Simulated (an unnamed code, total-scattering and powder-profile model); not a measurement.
**InH2O2: G(r) from the structure**

Space group P-3m1 (no. 164), a = 3.7448 Å, c = 5.1391 Å.

| site | atom | x | y | z |
| --- | --- | --- | --- | --- |
| 1a | In | 0 | 0 | 0 |
| 2d | O | 2/3 | 1/3 | 0.7882 |
| 2d | H | 2/3 | 1/3 | 0.5971 |

A made-up structure: cell and coordinates come from a PBE relaxation of a made-up starting structure.

Simulated PDF in the usual small-box form: Gaussian pair peaks weighted by bi bj/⟨b⟩² (atomic numbers for X-rays), the baseline −4πρ₀r, resolution damping and a Fourier cut at Qmax. Settings: X-ray weights (bi = Z) (H as D), Uiso In 0.0089, O 0.0143, H 0.0226 Å², Qmax 24 Å⁻¹, Qdamp 0.045 Å⁻¹, Qbroad 0.017 Å⁻¹, δ₂ 1 Å², r up to 10.0 Å.

Predict G(r) up to 10 Å.

| maximum (Å) | G (Å⁻²) | heaviest pairs near it |
| --- | --- | --- |
| 2.42 | 3.8 | In–O 2.421 Å, 6 per In on average |
| 3.74 | 10.7 | In–In 3.745 Å, 6 per In on average |

Weights bi bj/⟨b⟩² an atom pair: In–In 13.37, In–O 2.18, In–H 0.27, O–O 0.36, O–H 0.04, H–H 0.01.

Further pairs under 3.3 Å, not among the heaviest above: O–H 0.982 Å, 1 per O; H–H 2.381 Å, 3 per H; O–H 2.932 Å, 3 per O; In–H 2.994 Å, 6 per In; O–O 3.068 Å, 3 per O.

Maxima of clear prominence from the shortest distance on, r in Å (G in Å⁻²): 2.42 (3.8), 3.74 (10.7), 4.53 (1.2), 5.14 (-1.4), 5.86 (1.2), 6.40 (16.2), 7.51 (1.2), 8.29 (6.4), 9.08 (3.3), 9.93 (4.3).

Cost of the run (unnamed code, cell relaxation, PBE, InH2O2, 5 atoms, k-mesh 9×9×6, cutoff 420 eV): 8.9 s of wall time on 4 threads of Arm Neoverse V2, shared host.

[A formula made up here can match a known compound.]
